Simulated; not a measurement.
# 1T-BiSBr monolayer in a perpendicular field, part 2 of 2

What dipole does a perpendicular field induce in the 1T-BiSBr monolayer, and does the gap follow? A positive field points along +c.

Plane-wave DFT, PBE-D3(BJ), built-in PAW.

So far. Step 2 (Relaxation): The lattice constant a goes from 4.156 to 4.048 Å.

### Step 3. Atoms held, field 0

A sawtooth potential applies the field, turning back in the middle of the vacuum. With the dipole correction the typed value is the field outside the slab. The induced dipole is small, so the SCF threshold is tight.

The cell differs from the one that the last finished run ended in (c 36.800 → 21.388 Å).

File input.yaml:

```yaml
crystal:
  lattice:
    - [4.0482160319, 0.0, 0.0]
    - [-2.0241080159, 3.5058579236, 0.0]
    - [0.0, 0.0, 21.3876865219]
  atoms:
    - { symbol: Br, position: [0.6666666667, 0.3333333333, 0.420802876] }
    - { symbol: Bi, position: [0.0, 0.0, 0.5128553264] }
    - { symbol: S, position: [0.3333333333, 0.6666666667, 0.579197124] }
kpoints:
  mp_grid: { grid: [12, 12, 1] }
  band_path:
    path: [[0, 0, 0], [0.5, 0, 0], [0.33333333, 0.33333333, 0], [0, 0, 0]]
    npoints: 16
hamiltonian:
  xc: pbe
  dispersion: d3bj
scf:
  occupations: { method: fermi_dirac, width: 0.02585 }
  convergence: { dr2_threshold: 1.0e-10 }
efield:
  axis: 3
  dipole_correction: true
  ramp_position: 0.97
  ramp_width: 0.06
  amplitude: 0
output:
  dos: { projected: true, e_range: [-6, 5] }
  write_potential: true
  write_density: true
  volumetric_format: npy
  elf: true
```

Run with:

```console
> dft run input.yaml --threads 2 --pin off --max-ram 3072MiB --backend cpu --events-out ev --progress --plain --runs-dir out
```

Numbers of over 12 decimals in the logs are rounded to 6 here.

Log:

```text
[...]
Crystal: 3 atoms, lattice volume = 303.544 Å³
Basis set: ecut = 420 eV, 5951 PW (Γ)
Bands: 18, of which v1, the nominal top of the filled ones, is band 14 counted from 1 (13 counted from 0)
Symmetry: 6 space group operations
[...]
k-points: 19 of 144 (time reversal used)
[...]
SCF iter   1: F=—  HF=-16084.081072 eV  |F-HF|=—  |Δ(HF+E_count)|=         —  Δρ=7.10e-4  dr2=6.51e-3  ethr=1.77e-3  p=0.023 e·Å  D=1.35e-2 V/Å  ΔV_dip=-0.29 eV  dr2_dipole=1.98e-3  V_vac-E_F(+/−)=5.42/5.71 eV  ⟨swp⟩=9.6  Hψ=2331  notcnv=0
efield: sawtooth ramp at fractional position 0.9700 (set: `efield.ramp_position`, or a place that a band, a saddle search or an elastic batch's reference lends), width 0.0600; the density the first Hamiltonian is built on has a dipole p = 0.023 e·Å; the dipole correction subtracts the counter field D = 1.35e-2 V/Å, which shifts the + side's vacuum level by -0.29 eV against the − side's; the planar-averaged density in the ramp window peaks in size at 3.2e-6 e/Å³
[...]
SCF iter   2: F=—  HF=-16084.085061 eV  |F-HF|=—  |Δ(HF+E_count)|=   3.99e-3  Δρ=9.78e-4  dr2=1.40e-2  ethr=2.32e-5  p=-0.002 e·Å  D=-9.24e-4 V/Å  ΔV_dip=0.02 eV  dr2_dipole=2.29e-3  V_vac-E_F(+/−)=5.61/5.59 eV  ⟨swp⟩=4.0  Hψ=998  notcnv=0
[...]
SCF iter   9: F=-16084.084089 eV  HF=-16084.084089 eV  |F-HF|=3.46e-11  |Δ(HF+E_count)|=   4.52e-9  Δρ=1.22e-7  dr2=6.31e-11  ethr=1.00e-12  p=0.000 e·Å  D=2.49e-4 V/Å  ΔV_dip=-0.01 eV  dr2_dipole=3.56e-12  V_vac-E_F(+/−)=5.63/5.64 eV  ⟨swp⟩=3.8  Hψ=1450  notcnv=0
SCF 1 converged in 9 iterations: F = -16084.084089 eV  dr2 = 6.31e-11
[...]
NSCF: frozen V_eff on 49 k-points
efield: sawtooth ramp at fractional position 0.9700 (kept from the solve that this one continues, or follows in the run), width 0.0600; the density the first Hamiltonian is built on has a dipole p = 0.000 e·Å; the dipole correction subtracts the counter field D = 2.49e-4 V/Å, which shifts the + side's vacuum level by -0.01 eV against the − side's; the planar-averaged density in the ramp window peaks in size at 9.8e-7 e/Å³
WARN: The output density's exchange-correlation potential varies sharply where the density is thin. Do not read a vacuum level from v_tot or v_xc, or from such a field of the output density. On a cell that repeats whose density bears no net charge and no dipole along the vacuum's axis use v_es (v_loc + v_h of the components); under efield.dipole_correction with no amplitude use v_es + v_field, which holds any externa [...]
SCF converged after 9 iterations
Free energy (F): -16084.084089 eV
[...]
Internal energy: -16084.084089 eV  (E = F + TS)
E sigma→0 (E₀):  -16084.084089 eV
Fermi energy:    -2.181507 eV
Dipole field:    D = 0.000251 V/Å  (p = 0.000422 e·Å, saw-weighted, corrected)
Work function:   Φ+ = 5.6322 eV   Φ− = 5.6376 eV
Levels:          The Fermi level and band energies are counted from a zero that moves with the ramp; work functions are not
[...]
--- Band table (eV; the first three rows and the last of 19) ---
  k-point 0: bands = [... 10 lower, -4.4468, -4.0358, -4.0358, -3.5254, -1.2869, 0.0297, 0.0297, 2.8977]
  k-point 1: bands = [... 10 lower, -4.5786, -4.2493, -4.0190, -3.3069, -1.0246, -0.0340, 0.1361, 3.0363]
  k-point 2: bands = [... 10 lower, -4.8623, -4.4206, -4.0284, -3.1580, -0.6909, 0.1630, 0.3920, 3.2519]
  k-point 18: bands = [... 10 lower, -6.2441, -4.5738, -4.3677, -3.4666, 0.5053, 0.8281, 1.3462, 4.8005]
```

The job ended after 10 s (2 threads of Intel Xeon Platinum 8259CL at 2.50GHz (Skylake/Cascade Lake), shared host; peak memory 0.59 GiB; 20 s of CPU time).

In the SCF lines HF is the Harris–Foulkes energy and dr2 the Hartree energy of the density residual, in eV; the loop may stop once dr2 is under the threshold and the program's other checks hold. Hψ counts applications of the Hamiltonian.

This step gave:

- dipole along the normal: 4.22e-4 e·Å
- gap along the path: 1.838 eV
- smallest direct gap along the path: 2.237 eV
- ionisation energy, upper face: 6.575 eV
- electron affinity, upper face: 4.738 eV
- gap, the smaller of path and mesh: 1.838 eV

Running mean over a fixed 2.5 Å (it still follows the layers) of the planar mean; the ramp of the sawtooth is left out. Electron's electrostatic potential energy less the Fermi level against z:

| z (Å) | electron's electrostatic potential energy less the Fermi level (eV) |
| --- | --- |
| 3.0 | 5.64 |
| 3.5 | 5.64 |
| 4.0 | 5.64 |
| 4.5 | 5.64 |
| 5.0 | 5.64 |
| 5.5 | 5.63 |
| 6.0 | 5.62 |
| 6.5 | 5.54 |
| 7.0 | 5.17 |
| 7.5 | 3.61 |
| 8.0 | 1.18 |
| 8.5 | -0.627 |
| 9.0 | -1.97 |
| 9.5 | -4.41 |
| 10.0 | -6.59 |
| 10.5 | -6.94 |
| 11.0 | -7.19 |
| 11.5 | -7.59 |
| 12.0 | -5.85 |
| 12.5 | -2.39 |
| 13.0 | 0.384 |
| 13.5 | 2.51 |
| 14.0 | 4.32 |
| 14.5 | 5.32 |
| 15.0 | 5.57 |
| 15.5 | 5.62 |
| 16.0 | 5.63 |
| 16.5 | 5.63 |
| 17.0 | 5.63 |
| 17.5 | 5.63 |
| 18.0 | 5.63 |

The density of states has structure finer than the step of the table below, so its rows give means over 0.2 eV, whole bins alone (the curve runs from -6 to 2.88 eV). Peaks (eV: height): -4.76: 6.64, -3.44: 6.11, -2.42: 7.91, -2.25: 11.3, -2.03: 11.4, -0.98: 12.3, 2.68: 8.88.

The density of states by energy, zero at the Fermi level of the run, which the smearing sets inside the gap; means over each step:

energy (eV), density of states (states/eV a cell) and a bar:
```
     -5.2        0.0 
     -5.0        0.1 
     -4.8        3.4 ##############
     -4.6        1.9 ########
     -4.4        1.4 ######
     -4.2        3.0 #############
     -4.0        2.1 #########
     -3.8        2.4 ##########
     -3.6        3.1 #############
     -3.4        4.2 ##################
     -3.2        2.5 ###########
     -3.0        2.0 ########
     -2.8        1.6 #######
     -2.6        1.7 #######
     -2.4        5.0 #####################
     -2.2        7.1 ##############################
     -2.0        6.6 ############################
     -1.8        1.2 #####
     -1.6        1.3 ######
     -1.4        2.4 ##########
     -1.2        3.3 ##############
     -1.0        3.4 ##############
     -0.8        0.0 
     -0.6        0.0 
     -0.4        0.0 
     -0.2        0.0 
      0.0        0.0 
      0.2        0.0 
      0.4        0.0 
      0.6        0.0 
      0.8        0.0 
      1.0        0.1 #
      1.2        0.3 #
      1.4        0.4 ##
      1.6        1.1 #####
      1.8        2.8 ############
      2.0        1.5 ######
      2.2        2.5 ##########
      2.4        2.6 ###########
      2.6        3.2 #############
```

Projected DOS per atom over height of the atomic layer and energy from the Fermi level. Layers: Br Bi S from below.

Values in states/eV, 22 rows by 3 columns, each cell a mean:
```
0.38 2.10 0.92
0.27 1.59 0.54
0.29 1.28 0.41
0.10 0.54 0.11
0.03 0.14 0.02
0.00 0.00 0.00
0.00 0.00 0.00
0.00 0.00 0.00
0.00 0.00 0.00
0.35 0.20 0.96
0.96 0.42 1.52
0.73 0.07 0.61
4.02 0.20 3.10
1.65 0.24 1.03
0.96 0.38 0.54
1.62 0.87 1.02
1.07 0.75 0.72
0.85 0.81 0.70
0.65 0.82 0.66
0.28 0.35 0.26
0.00 0.00 0.00
0.00 0.00 0.00
```
Columns: height of the atomic layer (Å) from 9 to 12.4 (not evenly spaced); rows upwards: energy from the Fermi level (eV) from -5.96 to 2.86.

Electronic bands along the path, in eV, zero at the Fermi level of the run, which the smearing sets inside the gap:

| point | band 11 | band 12 | band 13 | band 14 | band 15 | band 16 | band 17 | band 18 |
| --- | --- | --- | --- | --- | --- | --- | --- | --- |
| Γ | -2.27 | -1.85 | -1.85 | -1.34 | 0.89 | 2.21 | 2.21 | 5.08 |
| halfway | -2.99 | -2.22 | -1.90 | -1.14 | 1.62 | 2.85 | 2.87 | 5.56 |
| M | -3.49 | -2.26 | -2.03 | -1.71 | 1.72 | 3.17 | 3.34 | 5.18 |
| halfway | -3.53 | -2.35 | -2.19 | -1.38 | 2.38 | 2.90 | 3.41 | 5.79 |
| K | -4.06 | -2.39 | -2.19 | -1.29 | 2.69 | 3.01 | 3.53 | 6.98 |
| halfway | -2.79 | -2.38 | -2.05 | -1.02 | 2.15 | 2.48 | 3.06 | 5.81 |
| Γ | -2.27 | -1.85 | -1.85 | -1.34 | 0.89 | 2.21 | 2.21 | 5.08 |

The electronic bands as a text plot (rows in eV, shown from -4.9 to 5.1 only):

```
    4.9 |+                                                      +
    4.5 |
    4.0 |
    3.6 |                           +++++++++
    3.2 |           ++++++++++++++++    ++   +++++++++
    2.8 |       +++++             ++++++++++++++++++  ++++
    2.4 |++++++++                 +++           +++++++++++++++++
    2.0 |   +                  +++                  +++++ +++++
    1.5 |    ++++++++++++++++++                          +++
    1.1 | +++                                               ++++
    0.7 |+                                                      +
    0.3 |
   -0.1 |
   -0.5 |
   -1.0 |   ********                            ***************
   -1.4 |***        *****       ****************               **
   -1.8 |***********************                         ********
   -2.2 |********************************************************
   -2.6 |** *****                           *****************  **
   -3.0 |  ****  *****                          ****     ******
   -3.5 |      *     ****************        ***      ******
   -3.9 |       ***            ****  ********      ******
   -4.3 |          ***             ****** **********
   -4.7 |             **************************
         Γ                   M           K                      Γ
```

Electrostatic potential energy in the ca plane at fractional y = 0.000, with atoms of Bi within 0.2 Å of it. With pseudopotentials it is smooth inside the atoms' cores, unlike the true potential.

Ten even steps from '0' (-40 eV) to '9' (3 eV), each cell a mean:
```
99999999999999999999986100016899999999999999
99999999999999999999987400047899999999999999
99999999999999999999998754578999999999999999
99999999999999999999999888888999999999999999
99999999999999999998899999998899999999999999
99999999999999999998899999998899999999999999
99999999999999999999999988888999999999999999
99999999999999999999998876788999999999999999
99999999999999999999998631258999999999999999
99999999999999999999986200026899999999999999
99999999999999999999985000005899999999999999
```
Columns run along c (16.0 Å, from fractional 0.09 to 0.84 of the cell; values clipped at the 3rd and 97th percentile), rows up along a (4.0 Å). Atoms in or near the plane, at fractional coordinates: Bi at (0.51, 0.00).

ELF in the ca plane at fractional y = 0.000, with atoms of Bi within 0.2 Å of it. It is the smooth field of the valence electrons, not physical close to the nuclei.

Ten even steps from '0' (0.00) to '9' (0.80), each cell a mean:
```
00000000000000002552125420000000000000000000
00000000000001111355444321000000000000000000
00000000000124442234543333310000000000000000
00000000001357886322234677642100000000000000
00000000002479998521136888863100000000000000
00000000002579998520136899864100000000000000
00000000001468997411235788753100000000000000
00000000000246664223433455431000000000000000
00000000000012221345554322100000000000000000
00000000000000002453235320000000000000000000
00000000000000002552314420000000000000000000
```
Columns run along c (16.0 Å, from fractional 0.17 to 0.92 of the cell), rows up along a (4.0 Å). Atoms in or near the plane, at fractional coordinates: Bi at (0.51, 0.00).

Valence density in the ca plane at fractional y = 0.000, with atoms of Bi within 0.2 Å of it. It is the smooth field of the valence electrons, not physical close to the nuclei.

Values in e/Å³, 6 rows by 16 columns, each cell a mean:
```
0.0 0.0 0.0 0.0 0.0 0.0 0.9 4.5 0.7 0.0 0.0 0.0 0.0 0.0 0.0 0.0
0.0 0.0 0.0 0.0 0.0 0.1 0.2 0.6 0.2 0.1 0.0 0.0 0.0 0.0 0.0 0.0
0.0 0.0 0.0 0.0 0.1 0.3 0.1 0.1 0.2 0.1 0.0 0.0 0.0 0.0 0.0 0.0
0.0 0.0 0.0 0.0 0.1 0.2 0.1 0.1 0.2 0.1 0.0 0.0 0.0 0.0 0.0 0.0
0.0 0.0 0.0 0.0 0.0 0.1 0.3 1.2 0.3 0.1 0.0 0.0 0.0 0.0 0.0 0.0
0.0 0.0 0.0 0.0 0.0 0.0 1.2 5.8 1.0 0.0 0.0 0.0 0.0 0.0 0.0 0.0
```
Columns run along c (16.0 Å, from fractional 0.17 to 0.92 of the cell), rows up along a (4.0 Å). Atoms in or near the plane, at fractional coordinates: Bi at (0.51, 0.00).

The gap is 1.84 eV, with the valence edge 6.58 eV and the conduction edge 4.74 eV under the upper vacuum level. Spin-orbit coupling, left out in this run, matters for the bands of elements this heavy.

### Step 4. Single point, field 0.1 V/Å

Changes to input.yaml since step 3:

```diff
@@ -25,5 +25,4 @@
   ramp_width: 0.06
-  amplitude: 0
+  amplitude: 0.1
 output:
-  dos: { projected: true, e_range: [-6, 5] }
   write_potential: true
@@ -31,2 +30 @@
   volumetric_format: npy
-  elf: true
```

Log:

```text
[...]
Crystal: 3 atoms, lattice volume = 303.544 Å³
Basis set: ecut = 420 eV, 5951 PW (Γ)
Bands: 18, of which v1, the nominal top of the filled ones, is band 14 counted from 1 (13 counted from 0)
Symmetry: 6 space group operations
[...]
k-points: 19 of 144 (time reversal used)
[...]
--- Band table (eV; the first three rows and the last of 19) ---
  k-point 0: bands = [... 10 lower, -4.4468, -4.0383, -4.0383, -3.5077, -1.2883, 0.0340, 0.0340, 2.7120]
  k-point 1: bands = [... 10 lower, -4.5781, -4.2514, -4.0221, -3.2944, -1.0245, -0.0304, 0.1404, 2.8196]
  k-point 2: bands = [... 10 lower, -4.8611, -4.4179, -4.0323, -3.1502, -0.6882, 0.1657, 0.3964, 3.0621]
  k-point 18: bands = [... 10 lower, -6.2464, -4.5822, -4.3635, -3.4667, 0.5096, 0.8326, 1.3495, 4.8362]
[key lines of the parts left out:]
SCF converged after 12 iterations
Free energy (F): -16084.086114 eV
Fermi energy:    -2.178548 eV
Dipole field:    D = 0.023891 V/Å  (p = 0.040077 e·Å, saw-weighted, corrected)
```

Elapsed: 11 s, on 2 threads; peak memory 0.54 GiB.

The dipole is 0.0401 e·Å, and the gap 1.829 eV.

### Step 5. Single point, field -0.1 V/Å

Changes to input.yaml since step 4:

```diff
@@ -25,3 +25,3 @@
   ramp_width: 0.06
-  amplitude: 0.1
+  amplitude: -0.1
 output:
```

Log:

```text
[...]
Crystal: 3 atoms, lattice volume = 303.544 Å³
Basis set: ecut = 420 eV, 5951 PW (Γ)
Bands: 18, of which v1, the nominal top of the filled ones, is band 14 counted from 1 (13 counted from 0)
Symmetry: 6 space group operations
[...]
k-points: 19 of 144 (time reversal used)
[...]
--- Band table (eV; the first three rows and the last of 19) ---
  k-point 0: bands = [... 10 lower, -4.4481, -4.0336, -4.0336, -3.5439, -1.2863, 0.0245, 0.0245, 2.7173]
  k-point 1: bands = [... 10 lower, -4.5803, -4.2474, -4.0164, -3.3200, -1.0256, -0.0386, 0.1309, 2.8164]
  k-point 2: bands = [... 10 lower, -4.8646, -4.4240, -4.0251, -3.1665, -0.6945, 0.1592, 0.3869, 3.0412]
  k-point 18: bands = [... 10 lower, -6.2428, -4.5661, -4.3725, -3.4673, 0.5002, 0.8228, 1.3421, 4.7578]
[key lines of the parts left out:]
SCF converged after 12 iterations
Free energy (F): -16084.086031 eV
Fermi energy:    -2.185176 eV
Dipole field:    D = -0.023402 V/Å  (p = -0.039257 e·Å, saw-weighted, corrected)
```

Elapsed: 11 s, on 2 threads; peak memory 0.54 GiB.

The dipole is -0.0393 e·Å, and the gap 1.846 eV.

### Step 6. Response, atoms held

This step: plane-wave DFT, PBE-D3(BJ), built-in PAW; response to a field along the normal, atoms held.

The dipoles give the slope, and the difference of two potentials shows where the field is screened.

This step gave:

```
equivalent conductor thickness p/(ε₀AE) : 5.057 Å
distance between the outer atoms        : 3.388 Å
```

The dipole of the cell by applied field:

| applied field (V/Å) | dipole of the cell (e·Å) |
| --- | --- |
| -0.1000 | -0.0393 |
| 0.0000 | 4.2e-4 |
| 0.1000 | 0.0401 |

Local field over the applied field, running mean. From the potentials at -0.1 and 0.1 V/Å; running mean over 2.5 Å. Table of local field over applied field by z:

| z (Å) | local field over applied field |
| --- | --- |
| 4.5 | 0.999 |
| 5.0 | 0.998 |
| 5.5 | 0.993 |
| 6.0 | 0.979 |
| 6.5 | 0.939 |
| 7.0 | 0.848 |
| 7.5 | 0.703 |
| 8.0 | 0.534 |
| 8.5 | 0.363 |
| 9.0 | 0.221 |
| 9.5 | 0.131 |
| 10.0 | 0.0907 |
| 10.5 | 0.0674 |
| 11.0 | 0.0619 |
| 11.5 | 0.0764 |
| 12.0 | 0.125 |
| 12.5 | 0.236 |
| 13.0 | 0.401 |
| 13.5 | 0.579 |
| 14.0 | 0.743 |
| 14.5 | 0.874 |
| 15.0 | 0.950 |
| 15.5 | 0.982 |
| 16.0 | 0.994 |
| 16.5 | 0.998 |
| 17.0 | 0.999 |

Electrons, planar mean, per unit field. Induced electron density against z:

z (Å), induced electron density (e/Å³ per V/Å) and a bar from the least value:
```
      4.5    0.00000 ##############
      5.0    0.00001 ##############
      5.5    0.00003 ##############
      6.0    0.00009 ##############
      6.5    0.00029 ###############
      7.0    0.00083 ##################
      7.5    0.00207 #######################
      8.0    0.00352 ##############################
      8.5    0.00238 #########################
      9.0    0.00082 ##################
      9.5    0.00032 ###############
     10.0   -0.00038 ############
     10.5    0.00005 ##############
     11.0    0.00077 ##################
     11.5    0.00023 ###############
     12.0   -0.00101 ##########
     12.5   -0.00132 ########
     13.0   -0.00287 #
     13.5   -0.00310 
     14.0   -0.00166 #######
     14.5   -0.00067 ###########
     15.0   -0.00024 #############
     15.5   -0.00008 ##############
     16.0   -0.00002 ##############
     16.5   -0.00001 ##############
     17.0    0.00000 ##############
```

The smaller of the gaps on the path and on the k-mesh, counted as 0 under 0.03 eV. Gap against applied field:

| applied field (V/Å) | gap (eV) |
| --- | --- |
| -0.1000 | 1.85 |
| 0.0000 | 1.84 |
| 0.1000 | 1.83 |

By hand: between -0.1 and 0.1 V/Å the dipole changes by 0.07933 e·Å, a slope of 0.3967 e·Å²/V. A perfect conductor of thickness t has p = ε₀AEt, so t = 180.95 × 0.3967 / 14.192 = 5.06 Å (e/ε₀ = 180.95 V·Å, A in Å²).

The induced dipole is that of a conductor 5.06 Å thick.

### Step 7. Results

```
gap without field                          : 1.84 eV
ionisation energy, upper face              : 6.58 eV
electron affinity, upper face              : 4.74 eV
equivalent conductor thickness, atoms held : 5.06 Å
```

In words: The induced dipole equals that of a perfect conductor 5.06 Å thick, while the outer atoms lie 3.39 Å apart; an out-of-plane ε follows only once a thickness t is chosen, by 1 − 1/ε = 5.06 Å / t. The gap stays within 0.01 eV of 1.84 eV over the fields run, up to 0.1 V/Å in size. Semilocal functionals give gaps that are too small, and excitons are not included. Spin-orbit coupling is left out, which matters for the bands of elements this heavy.

[Logs are printed without paths, hosts, clocks, repeated set-up lines and the standing remarks that a program may print on its own settings, such as how far it seeks lower states.]

[Hosts, paths, dates, database ids (printed as entryN), source tags and the programs' standing remarks are cut or masked in the printed files.]

[Maps of the electrostatic potential energy from the program leave out the sawtooth potential of an applied field or a dipole correction, so their vacuum need not be flat; planar profiles and work functions include it.]

[The density of states shown here was stored with 400 of the rows of the run's finer table, so its peaks can read low, often by over a quarter, or be missed, and its means over a window can be off by a tenth or more.]
